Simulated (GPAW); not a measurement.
Computed results, one entry a study.

```
STM contrast on a 7-layer slab of Co(0001)
1.0
     2.51000    0.00000    0.00000
     1.25500    2.17372    0.00000
     0.00000    0.00000   28.21366
Co
7
Direct
  0.00000 0.00000 0.28355
  0.66667 0.66667 0.35570
  0.00000 0.00000 0.42785
  0.66667 0.66667 0.49935
  0.00000 0.00000 0.57056
  0.66667 0.66667 0.64293
  0.00000 0.00000 0.71252
# method: GPAW, PAW setups; slab in vacuum (and 1 further level or step)
# program: GPAW 26.7.0
# settings of one run: mode pw, cutoff 400 eV, PBE, k mesh (14, 14), fermi-dirac smearing, smearing width 0.1 eV, nbands 160, dipole on, probe 5.8 Å, height 3.5 Å, STM (-2, -1, 1.5) V, collinear spin, starting moments 1.7 1.7 1.7 1.7 1.7 1.7 1.7 μB
# cost: 3 runs, 2.4 h in all on 1 thread of Arm Neoverse V1, shared host (the runs of this entry)
# notes: The images are of Tersoff-Hamann type: an s-wave tip, no tip-sample forces, heights closer than in a microscope. One magnetic start was tried; another order may lie lower. The in-plane lattice was kept as typed, which isn’t the functional’s own and leaves some strain; spin-orbit coupling and temperature are left out.
# work function, upper and lower face: 4.952 and 4.997 eV
# dipole along the normal: 0.00157 e Å
# corrugation at -2 V: 0.0149 Å as printed, 0.0016 Å or less without short-wave noise
# corrugation at -1 V: 0.00908 Å
# corrugation at 1.5 V: 0.0341 Å as printed, 0.016 Å or less without short-wave noise
```

[Logs are printed without paths, hosts, clocks, repeated set-up lines and the standing remarks that a program may print on its own settings, such as how far it seeks lower states.]

[Hosts, paths, dates, database ids (printed as entryN), source tags and the programs' standing remarks are cut or masked in the printed files.]
